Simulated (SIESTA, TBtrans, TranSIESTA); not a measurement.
# Green-function transport: 1,3-propanediamine between two Pd chains (relaxed at zero bias, lead layers held), part 3 of 6

Aim: the current through 1,3-propanediamine between two Pd chains (relaxed at zero bias, lead layers held) as the bias grows, with the potential solved under bias. The current runs along the third cell vector; the first and last atoms are layers of the leads.

SIESTA 5.4.2, TranSIESTA 5.4.2 and TBtrans 5.4.2; PBE, numerical atomic orbitals (DZP), PseudoDojo norm-conserving files converted to PSML; Green functions with half-infinite leads (the session's first sound run).

So far. Step 3 (One principal layer of the lead): SIESTA lists orbital radii in bohr. The longest on the lead's atoms, 7.50 bohr, is 3.97 Å, so two such orbitals overlap up to 7.94 Å; the nearest atoms of layers two apart are 10.00 Å apart. The projectors of the pseudopotentials let the Hamiltonian reach a little farther than the overlap. Step 4 (The junction at zero bias): The open region is not held to a fixed charge; it ends 0.16 electron under neutrality, which is much: levels can be shifted.

In doubt: a PseudoDojo file used here is known to give poor structures and forces, which bears on pressures, cells, forces and phonons.

## (5) Transmission at zero bias

This step: PBE, numerical atomic orbitals (DZP), PseudoDojo norm-conserving files converted to PSML; open system by non-equilibrium Green functions (TBtrans 5.4.2).

T(E) comes from the Green function of the saved Hamiltonian with both leads attached, energy by energy.

The input, TBT.fdf:

```
TS.Voltage 0 eV
%block TBT.k
  1 0 0 0.0
  0 1 0 0.0
  0 0 1 0.0
%endblock TBT.k
%block TBT.Contour.line
  from -2.0125 eV to 2.0125 eV
  delta 0.025 eV
  method mid-rule
%endblock TBT.Contour.line
TBT.T.Bulk true
TBT.DOS.Gf true
TBT.T.Eig 3
TBT.Elecs.Eta 0.0001 eV
TBT.DOS.A true
TBT.Current.Orb true
%include DEV.fdf
```

Started as:

```bash
OMP_NUM_THREADS=1 mpirun -n 4 tbtrans TBT.fdf > main.tbt0.out
```

Output:

```text
[set-up: chosen lines alone; mixer, timer, moment and ruler lines and repeats of a warning are left out throughout]
                           *  WELCOME TO TBtrans  *
reinit: Reading from file TBT.fdf
reinit: System Label: DEV
tbt: Number of transport k-points = 1
tbt: Electronic temperature (reference)             =  300.0000 K
tbt: No applied bias
tbt:           >> Electrodes <<
tbt: >> Left
tbt:   Chemical shift                               =    0.000000 eV
tbt:   Electronic temperature                       =  300.000000 K
tbt:   Electrode self-energy imaginary Eta          =  0.1000E-03 eV
tbt: >> Right
tbt:   Chemical shift                               =    0.000000 eV
tbt:   Electronic temperature                       =  300.000000 K
tbt:   Electrode self-energy imaginary Eta          =  0.1000E-03 eV
ts:              >> TBtrans contour <<
 Left principal cell is perfect!
 Right principal cell is perfect!
Region (19): [A]-device
  [ 4 -- 22 ]
  [ 1 -- 3 ]
  [ 4 -- 5 ]
  [ 23 -- 25 ]
  [ 21 -- 22 ]
Region (4): [TRI] device region
tbt: [memory] sum of electrode and sparse: 1.721 MB
tbt: Estimated file size of DEV.TBT.nc: 15.472 MB
[...]
Currents (ensure entire Fermi function window):
Left -> Right, V [V] / I [A]:  0.00000     V /  0.00000     A
Left -> Right, V [V] / P [W]:  0.00000     V /  0.00000     W
```

Run time: 1.7 s. Hardware: 4 MPI ranks of Arm Neoverse V2, shared host; peak memory 0.22 GiB.

This step gave:

```
transmission at the Fermi level : 0.01681
open channels of the lead       : 3.997
conductance                     : 0.01740 G₀
thermopower                     : 3.506 μV/K
```

One spin. Table of transmission by energy, zero at the Fermi level:

```csv
energy (eV),transmission
-2.000,4.4e-4
-1.900,6.4e-4
-1.800,1.0e-3
-1.700,0.00163
-1.600,0.00273
-1.500,0.00458
-1.400,0.00745
-1.300,0.0112
-1.200,0.0149
-1.100,0.0174
-1.000,0.0184
-0.900,0.0146
-0.800,0.0129
-0.700,0.0130
-0.600,0.0144
-0.525,0.0951
-0.500,0.0911
-0.400,0.0580
-0.325,0.0803
-0.300,0.0782
-0.200,0.0336
-0.100,0.0200
0.000,0.0168
0.100,0.0192
0.200,0.0157
0.300,0.0123
0.400,0.0109
0.500,0.0102
0.600,0.00983
0.700,0.00968
0.800,0.00966
0.900,0.00971
1.000,0.00981
1.100,0.00993
1.200,0.0100
1.300,0.0101
1.400,0.0101
1.500,0.00993
1.600,0.00967
1.700,0.00923
1.800,0.00862
1.900,0.00782
2.000,0.00683
```

Mulliken DOS an atom, one spin over height of the atomic layer and energy from the Fermi level.

log10 of the mean of each cell in states/eV. Values, 12 rows by 9 columns:
```
-0.9 -0.8 -2.0 -2.6 -2.9 -2.6 -2.0 -0.8 -0.9
-0.9 -0.8 -2.0 -2.7 -2.9 -2.7 -2.0 -0.8 -0.9
-0.9 -0.8 -2.1 -2.8 -3.0 -2.8 -2.1 -0.8 -0.9
-1.0 -0.8 -2.1 -2.8 -3.0 -2.8 -2.1 -0.8 -1.0
-0.9 -0.8 -2.1 -2.9 -3.0 -2.9 -2.1 -0.8 -0.9
 0.0 -0.2 -2.0 -2.7 -2.8 -2.7 -2.0 -0.2  0.0
 0.4  0.4 -1.7 -2.5 -2.4 -2.5 -1.7  0.4  0.4
 0.5  0.8 -1.6 -2.3 -2.5 -2.3 -1.6  0.8  0.5
 0.4  0.3 -1.9 -2.6 -2.7 -2.6 -1.9  0.3  0.4
 0.0  0.1 -1.8 -2.7 -2.6 -2.7 -1.8  0.1  0.0
 0.0  0.0 -1.9 -2.9 -2.9 -2.9 -1.9  0.0  0.0
 0.0 -0.2 -2.2 -3.1 -3.2 -3.1 -2.2 -0.2  0.0
```
Columns: height of the atomic layer (Å) from 8.68 to 22.5 (not evenly spaced); rows upwards: energy from the Fermi level (eV) from -2 to 2.

One spin. Table of open channels of the lead by energy, zero at the Fermi level:

```csv
energy (eV),open channels of the lead
-2.000,3.00
-1.800,3.00
-1.600,3.00
-1.400,3.00
-1.200,3.00
-1.000,3.00
-0.800,4.99
-0.600,4.99
-0.400,5.96
-0.200,4.00
0.000,4.00
0.200,1.000
0.400,1.000
0.600,1.000
0.800,1.000
1.000,1.000
1.200,1.000
1.400,1.000
1.600,1.000
1.800,1.000
2.000,1.000
```

One spin; device region. Density of states, device against energy, zero at the Fermi level; read off at these points:

energy (eV), density of states, device (states/eV) and a bar:
```
    -2.00        3.1 ###
    -1.90        3.3 ###
    -1.80        3.4 ###
    -1.70        3.6 ####
    -1.60        3.8 ####
    -1.50        4.0 ####
    -1.40        4.2 ####
    -1.30        4.3 ####
    -1.20        4.4 ####
    -1.10        4.6 #####
    -1.00        5.1 #####
    -0.90        7.5 ########
    -0.80       10.4 ###########
    -0.70       14.3 ################
    -0.60       16.4 ##################
    -0.52       26.5 ##############################
    -0.50       24.6 ############################
    -0.40       15.2 #################
    -0.30       13.7 ###############
    -0.20        9.7 ###########
    -0.10        8.6 #########
     0.00        8.5 #########
     0.10        7.4 ########
     0.20        0.8 
     0.30        0.7 
     0.40        0.6 
     0.50        0.6 
     0.60        0.6 
     0.70        0.6 
     0.80        0.6 
     0.90        0.6 
     1.00        0.6 
     1.10        0.6 
     1.20        0.6 
     1.30        0.6 
     1.40        0.6 
     1.50        0.6 
     1.60        0.6 
     1.70        0.6 
     1.80        0.6 
     1.90        0.6 
     2.00        0.6
```

The eigenchannel transmission by energy, zero at the Fermi level:

```csv
energy (eV),channel 1,channel 2,channel 3
-2.000,4.4e-4,2.9e-7,7.1e-9
-1.900,6.4e-4,6.1e-7,2.2e-11
-1.800,1.0e-3,1.2e-6,1.3e-8
-1.700,0.00162,2.4e-6,6.4e-8
-1.600,0.00272,4.3e-6,1.7e-7
-1.500,0.00458,7.0e-6,3.6e-7
-1.400,0.00744,9.9e-6,6.2e-7
-1.300,0.0112,1.2e-5,9.3e-7
-1.200,0.0149,1.2e-5,1.2e-6
-1.100,0.0174,1.0e-5,1.4e-6
-1.000,0.0184,6.7e-6,1.1e-6
-0.900,0.0145,2.5e-5,8.2e-6
-0.800,0.0128,8.6e-5,1.2e-5
-0.700,0.0128,1.3e-4,2.0e-5
-0.600,0.0142,1.2e-4,8.5e-5
-0.500,0.0909,9.6e-5,6.7e-5
-0.400,0.0580,3.5e-5,1.3e-5
-0.300,0.0780,1.7e-4,5.0e-5
-0.200,0.0334,2.3e-4,3.2e-5
-0.100,0.0199,1.4e-4,2.7e-5
0.000,0.0167,6.4e-5,2.3e-5
0.100,0.0191,1.7e-5,1.3e-5
0.200,0.0157,1.8e-12,6.8e-13
0.300,0.0123,1.3e-13,4.3e-14
0.400,0.0109,3.0e-14,7.1e-15
0.500,0.0102,1.0e-14,2.0e-15
0.600,0.00983,4.7e-15,8.2e-16
0.700,0.00968,2.6e-15,3.9e-16
0.800,0.00966,1.7e-15,2.2e-16
0.900,0.00971,1.2e-15,1.6e-16
1.000,0.00981,1.0e-15,1.5e-16
1.100,0.00993,9.6e-16,1.4e-16
1.200,0.0100,9.6e-16,1.3e-16
1.300,0.0101,1.0e-15,1.1e-16
1.400,0.0101,1.2e-15,1.0e-16
1.500,0.00993,1.5e-15,9.4e-17
1.600,0.00967,1.9e-15,9.3e-17
1.700,0.00923,2.7e-15,8.5e-17
1.800,0.00862,4.2e-15,8.7e-17
1.900,0.00782,7.2e-15,7.5e-17
2.000,0.00683,1.4e-14,7.6e-17
```

The conductance is 0.0174 G0. At the Fermi level one eigenchannel carries it, with T = 0.017. By hand: With G0 = 2e²/h = 77.48 µS, G = 0.0174 × 77.48 µS = 1.35 µS, a resistance of 742 kΩ. Mott's formula S = −(π²k²T/3e) d ln T/dE has the factor 7.33 µV/K × eV at 300 K; T(−0.05 eV) = 0.01780 and T(+0.05 eV) = 0.01699 give a slope of -0.466 per eV and S ≈ 3.41 µV/K, against 3.51 from the full integral.

## (6) The open system under bias, bias 0.1 V

This step: PBE, numerical atomic orbitals (DZP), PseudoDojo norm-conserving files converted to PSML; open system by non-equilibrium Green functions (TranSIESTA 5.4.2).

The lower lead's level is set to +0.05 eV and the upper one's to -0.05 eV. The run starts from the density of the voltage before, since a large jump in bias often fails to converge.

The input, DEV.fdf:

```
SystemLabel DEV
NumberOfAtoms 25
NumberOfSpecies 4
%block ChemicalSpeciesLabel
  1 46 Pd
  2 1 H
  3 7 N
  4 6 C
%endblock ChemicalSpeciesLabel
LatticeConstant 1.0 Ang
%block LatticeVectors
  9.489744 0.000000 0.000000
  0.000000 9.000000 0.000000
  0.000000 0.000000 31.192155
%endblock LatticeVectors
AtomicCoordinatesFormat Ang
%block AtomicCoordinatesAndAtomicSpecies
  4.744872 4.500000 1.250000 1
  4.744872 4.500000 3.750000 1
  4.744872 4.500000 6.250000 1
  4.229834 4.500004 8.679723 1
  5.024231 4.500004 11.080985 1
  3.384459 3.670233 12.943600 2
  3.384474 5.329700 12.943623 2
  4.002088 4.500051 13.011178 3
  5.420268 3.606669 14.289773 2
  5.420267 5.393339 14.289772 2
  4.750263 4.499975 14.303785 4
  3.210962 3.602804 15.596076 2
  3.210960 5.397176 15.596080 2
  3.883457 4.499998 15.596086 4
  4.750288 4.499986 16.888378 4
  5.420273 5.393333 16.902380 2
  5.420265 3.606660 16.902382 2
  4.002075 4.500027 18.181023 3
  3.384516 5.329714 18.248592 2
  3.384491 3.670266 18.248568 2
  5.024215 4.499994 20.111179 1
  4.229855 4.499999 22.512425 1
  4.744872 4.500000 24.942155 1
  4.744872 4.500000 27.442155 1
  4.744872 4.500000 29.942155 1
%endblock AtomicCoordinatesAndAtomicSpecies
XC.Functional GGA
XC.Authors PBE
PAO.BasisSize DZP
PAO.EnergyShift 0.01 Ry
PAO.SplitNorm 0.15
Mesh.Cutoff 300 Ry
ElectronicTemperature 300 K
Spin non-polarized
MaxSCFIterations 120
SCF.MustConverge true
SCF.DM.Tolerance 0.002
SCF.H.Tolerance 0.03 eV
TS.SCF.DM.Tolerance 0.0001
TS.SCF.H.Tolerance 3.675e-04 Ry
SCF.Mixer.Method Pulay
SCF.Mixer.Weight 0.1
SCF.Mixer.History 4
WriteMullikenPop 1
%block kgrid.MonkhorstPack
  1 0 0 0.0
  0 1 0 0.0
  0 0 5 0.0
%endblock kgrid.MonkhorstPack
%block TS.Elecs
  Left
  Right
%endblock TS.Elecs
%block TS.Elec.Left
  HS ELEC.TSHS
  DM-init bulk
  chemical-potential Left
  semi-inf-direction -A3
  electrode-position 1
  bulk true
  Eta 0.0001 eV
  Out-of-core true
  tbt.Out-of-core false
%endblock TS.Elec.Left
%block TS.Elec.Right
  HS ELEC.TSHS
  DM-init bulk
  chemical-potential Right
  semi-inf-direction +A3
  electrode-position end -1
  bulk true
  Eta 0.0001 eV
  Out-of-core true
  tbt.Out-of-core false
%endblock TS.Elec.Right
%block TS.ChemPots
  Left
  Right
%endblock TS.ChemPots
%block TS.ChemPot.Left
  mu V/2
  contour.eq
    begin
      C-Left
      T-Left
    end
%endblock TS.ChemPot.Left
%block TS.Contour.C-Left
  part circle
  from -110.0 eV + V/2 to -10 kT + V/2
  points 40
  method g-legendre
%endblock TS.Contour.C-Left
%block TS.Contour.T-Left
  part tail
  from prev to inf
  points 10
  method g-fermi
%endblock TS.Contour.T-Left
%block TS.ChemPot.Right
  mu -V/2
  contour.eq
    begin
      C-Right
      T-Right
    end
%endblock TS.ChemPot.Right
%block TS.Contour.C-Right
  part circle
  from -110.0 eV - V/2 to -10 kT - V/2
  points 40
  method g-legendre
%endblock TS.Contour.C-Right
%block TS.Contour.T-Right
  part tail
  from prev to inf
  points 10
  method g-fermi
%endblock TS.Contour.T-Right
TS.Elecs.Neglect.Principal true
TS.Contours.Eq.Pole 2.5 eV
%block TS.Contours.nEq
  neq
%endblock TS.Contours.nEq
%block TS.Contour.nEq.neq
  part line
  from -|V|/2 - 5 kT to |V|/2 + 5 kT
  delta 0.02 eV
  method mid-rule
%endblock TS.Contour.nEq.neq
SaveElectrostaticPotential true
DM.UseSaveDM true
SolutionMethod transiesta
TS.Voltage 0.1 eV
TS.SCF.dQ.Converge false
TS.Contours.nEq.Eta 0.005 eV
```

Started as:

```bash
OMP_NUM_THREADS=1 mpirun -n 4 siesta DEV.fdf > main.scf0.1.out
```

Output:

```text
[set-up: chosen lines alone; mixer, timer, moment and ruler lines and repeats of a warning are left out throughout]
                           *  WELCOME TO SIESTA  *
reinit: Reading from file DEV.fdf
reinit: System Label: DEV
Semicore shell(s) with  8 electrons included in the valence for Pd
# WARNING: This information might be incomplete!
siesta: System type = chain
initatomlists: Number of atoms, orbitals, and projectors:     25   305   270
redata: Spin configuration                          = none
redata: Mesh Cutoff                                 =   300.0000 Ry
redata: Max. number of SCF Iter                     =      120
Total number of electrons:   212.000000
siesta: k-grid: Number of k-points = 3
ts: Voltage                                         =    0.1000 Volts
ts: Electronic temperature                          =  300.000000 K
ts: Solution method                                 =    BTD
ts:           >> Electrodes <<
ts: >> Left
ts:   Semi-infinite direction for electrode         = negative wrt. E3
ts:   Chemical shift                                =    0.050000 eV
ts:   Electronic temperature                        =  300.000000 K
ts:   Bulk H, S in electrode region                 =    T
ts: >> Right
ts:   Semi-infinite direction for electrode         = positive wrt. E3
ts:   Chemical shift                                =   -0.050000 eV
ts:   Electronic temperature                        =  300.000000 K
ts:   Bulk H, S in electrode region                 =    T
ts:            >> Residual contour <<
ts:    Number of poles                              =   16
ts:    Number of poles                              =   16
ts:          >> Equilibrium contour <<
ts:         >> non-Equilibrium contour <<
 Left principal cell is perfect!
 Right principal cell is perfect!
Attempting to read DM, EDM from TSDE file... Succeeded...
                     *  WELCOME TO TRANSIESTA  *
InitMesh: MESH = 100 x 96 x 360 = 3456000
InitMesh: Mesh cutoff (required, used) =   300.000   306.897 Ry
[...]
transiesta: Charge distribution, target =    212.00000
Total charge                  [Q]  :    211.84409
Device                        [D]  :    103.57361
Left                          [E1] :    53.48573
Left                 / device [C1] :     0.39236
Right                         [E2] :    53.48573
Right                / device [C2] :     0.39238
Other                         [O]  :      0.51427
Excess charge                [dQ]  : -1.55915E-01
ts-q:         D        E1        C1        E2        C2         dQ
ts-q:   103.499    53.486     0.401    53.486     0.383 -0.231E+00
[...]
iscf     Eharris(eV)        E_KS(eV)     FreeEng(eV)     dDmax    Ef(eV) dHmax(eV)
ts-scf:    1   -45699.235216   -45700.659931   -45700.659931  0.045192 -4.803965  3.490828
ts-q:   102.876    53.486     0.327    53.486     0.435 -0.877E+00
ts-scf:    2   -45626.096869   -45677.565352   -45677.565352  0.317878 -4.803965 24.044603
ts-q:   104.450    53.486     0.395    53.486     0.399  0.730E+00
ts-scf:    3   -45707.309648   -45704.016177   -45704.016177  0.355574 -4.803965  7.200667
ts-q:   103.727    53.486     0.393    53.486     0.389 -0.464E-02
ts-scf:    4   -45698.828124   -45702.093692   -45702.093692  0.084072 -4.803965  1.219736
ts-q:   103.673    53.486     0.393    53.486     0.390 -0.573E-01
ts-scf:    5   -45701.697176   -45701.912469   -45701.912469  0.007006 -4.803965  0.717573
ts-q:   103.565    53.486     0.393    53.486     0.392 -0.164E+00
ts-scf:    6   -45700.939172   -45701.473036   -45701.473036  0.012082 -4.803965  0.129573
ts-q:   103.588    53.486     0.393    53.486     0.392 -0.142E+00
ts-scf:    7   -45701.676703   -45701.568550   -45701.568550  0.003645 -4.803965  0.135649
ts-q:   103.573    53.486     0.393    53.486     0.392 -0.156E+00
ts-scf:    8   -45701.434205   -45701.506440   -45701.506440  0.001850 -4.803965  0.004493
ts-q:   103.573    53.486     0.393    53.486     0.392 -0.156E+00
ts-scf:    9   -45701.505400   -45701.505918   -45701.505918  0.000128 -4.803965  0.005200
ts-q:   103.573    53.486     0.393    53.486     0.392 -0.156E+00
ts-scf:   10   -45701.506661   -45701.506211   -45701.506211  0.000224 -4.803965  0.002028
ts-q:   103.573    53.486     0.393    53.486     0.392 -0.156E+00
ts-scf:   11   -45701.502345   -45701.504361   -45701.504361  0.000153 -4.803965  0.000842
ts-q:   103.573    53.486     0.393    53.486     0.392 -0.156E+00
ts-scf:   12   -45701.505367   -45701.504831   -45701.504831  0.000032 -4.803965  0.001575
SCF Convergence by DM+H criterion
max |DM_out - DM_in|         :     0.0000319343
max |H_out - H_in|      (eV) :     0.0015753073
     Q(TS) - Q(dev)          :    -0.1562996604
SCF cycle converged after 12 iterations
[...]
siesta: E_KS(eV) =           -38040.5333
[...]
Max    1.957324    constrained
[...]
Max    1.894706    constrained
[...]
transiesta: Charge distribution, target =    212.00000
Total charge                  [Q]  :    211.84370
Device                        [D]  :    103.57315
Left                          [E1] :    53.48573
Left                 / device [C1] :     0.39269
Right                         [E2] :    53.48573
Right                / device [C2] :     0.39212
Other                         [O]  :      0.51427
Excess charge                [dQ]  : -1.56300E-01
[...]
siesta: Final energy (eV):
siesta:  Band Struct. =   -6047.960257
siesta:       Kinetic =   13330.014000
siesta:       Hartree =   30492.709424
siesta:         Edftu =       0.000000
siesta:       Eso     =       0.000000
siesta:    Ext. field =       0.000000
siesta:         Exch. =   -5834.768014
siesta:         Corr. =    -348.570188
siesta:     Bulk bias =       0.000000
siesta:   Exch.-corr. =   -6183.338203
siesta:  Ion-electron =  -75119.387060
siesta:       Ion-ion =    -560.531501
siesta:       Ekinion =       0.000000
siesta: D3 dispersion =       0.000000
siesta:         Total =  -38040.533339
ts:         E-dN  =       0.052381
ts:     Band Stru =   -2697.288341
ts:       Kinetic =    5857.093492
ts:      Ion-elec =  -75307.438043
ts:         Total =  -45701.504831
siesta:         Fermi =      -4.803965
siesta: Atomic forces (eV/Ang):
siesta:      1    0.000173   -0.000000   -0.009039
siesta:      2   -0.062958    0.000001   -0.241959
siesta:      3    1.957153   -0.000015   -1.189645
siesta:      4   -1.894706    0.000015    1.428450
siesta:      5   -0.074568    0.000022   -0.092319
siesta:      6    0.001570    0.000289    0.009772
siesta:      7   -0.001667    0.004457    0.009780
siesta:      8    0.014560   -0.005382    0.004646
siesta:      9    0.010151   -0.005118    0.001801
siesta:     10    0.009609    0.003928    0.002110
siesta:     11    0.018917    0.001984    0.000092
siesta:     12    0.015389    0.003724    0.000163
siesta:     13    0.015309   -0.003454    0.000099
siesta:     14    0.016835   -0.000548    0.006271
siesta:     15    0.022302    0.000993   -0.013234
siesta:     16    0.009681    0.004115   -0.002255
siesta:     17    0.009935   -0.004675   -0.002089
siesta:     18    0.012472   -0.002756    0.012780
siesta:     19   -0.003452    0.002454   -0.014151
siesta:     20   -0.001860   -0.000063   -0.014049
siesta:     21   -0.073156    0.000002    0.091022
siesta:     22   -1.894484   -0.000001   -1.431798
siesta:     23    1.957324    0.000002    1.224608
siesta:     24   -0.063178    0.000000    0.247180
siesta:     25    0.000174    0.000000   -0.032795
siesta: ----------------------------------------
siesta:    Tot    0.001523   -0.000027   -0.004556
[...]
WARNING: BASIS_ENTHALPY and BASIS_HARRIS_ENTHALPY files are deprecated. They will be removed in future releases.
[...]
Mulliken Atomic Populations:
Atom #   charge [q] valence [e]  Species
     1     0.000003   17.999997  Pd
     2     0.006881   17.993119  Pd
     3     0.053904   17.946096  Pd
     4    -0.067318   18.067318  Pd
     5    -0.130404   18.130404  Pd
     6    -0.089602    1.089602  H
     7    -0.089644    1.089644  H
     8     0.320860    4.679140  N
     9    -0.149556    1.149556  H
    10    -0.149551    1.149551  H
    11     0.356611    3.643389  C
    12    -0.183828    1.183828  H
    13    -0.183827    1.183827  H
    14     0.391224    3.608776  C
    15     0.356684    3.643316  C
    16    -0.149473    1.149473  H
    17    -0.149475    1.149475  H
    18     0.320826    4.679174  N
    19    -0.089343    1.089343  H
    20    -0.089322    1.089322  H
    21    -0.124915   18.124915  Pd
    22    -0.065507   18.065507  Pd
    23     0.054209   17.945791  Pd
    24     0.006860   17.993140  Pd
    25     0.000003   17.999997  Pd
--------------------
 Total     0.156300
[...]
dhscf: Vacuum level (max, mean) =    0.042156   -0.717244 eV
[...]
Job completed
Job completed
```

Elapsed: 17 s, on 4 MPI ranks; peak memory 1.3 GiB.

Numbers from this step:

| Item | Value |
| --- | --- |
| excess charge of the open region | -0.156 e |

Electrostatic, mean over the points within 1.5 Å of the atoms' projections. The potential energy less that at 0 V, bias 0.1 V by z:

z (Å), potential energy less that at 0 V, bias 0.1 V (eV) and a bar from the least value:
```
        0     0.0500 ##############################
        1     0.0496 ##############################
        2     0.0493 ##############################
        3     0.0490 ##############################
        4     0.0489 ##############################
        5     0.0489 ##############################
        6     0.0495 ##############################
        7     0.0499 ##############################
        8     0.0505 ##############################
        9     0.0501 ##############################
       10     0.0483 #############################
       11     0.0449 ############################
       12     0.0373 ##########################
       13     0.0269 #######################
       14     0.0163 ####################
       15     0.0065 #################
       16    -0.0031 ##############
       17    -0.0126 ###########
       18    -0.0228 ########
       19    -0.0329 #####
       20    -0.0412 ###
       21    -0.0451 ##
       22    -0.0472 #
       23    -0.0481 #
       24    -0.0482 #
       25    -0.0485 #
       26    -0.0483 #
       27    -0.0485 
       28    -0.0489 
       29    -0.0493 
       30    -0.0497 
       31    -0.0502
```

The open region is not held to a fixed charge; it ends 0.16 electron under neutrality, which is much: levels can be shifted.

(Part 3 of 6 ends here.)

[Logs are printed without paths, hosts, clocks, repeated set-up lines and the standing remarks that a program may print on its own settings, such as how far it seeks lower states.]

[Hosts, paths, dates, database ids (printed as entryN), source tags and the programs' standing remarks are cut or masked in the printed files.]

[The hand estimate by Mott's formula is printed only where it lies within 25 % of the full integral.]
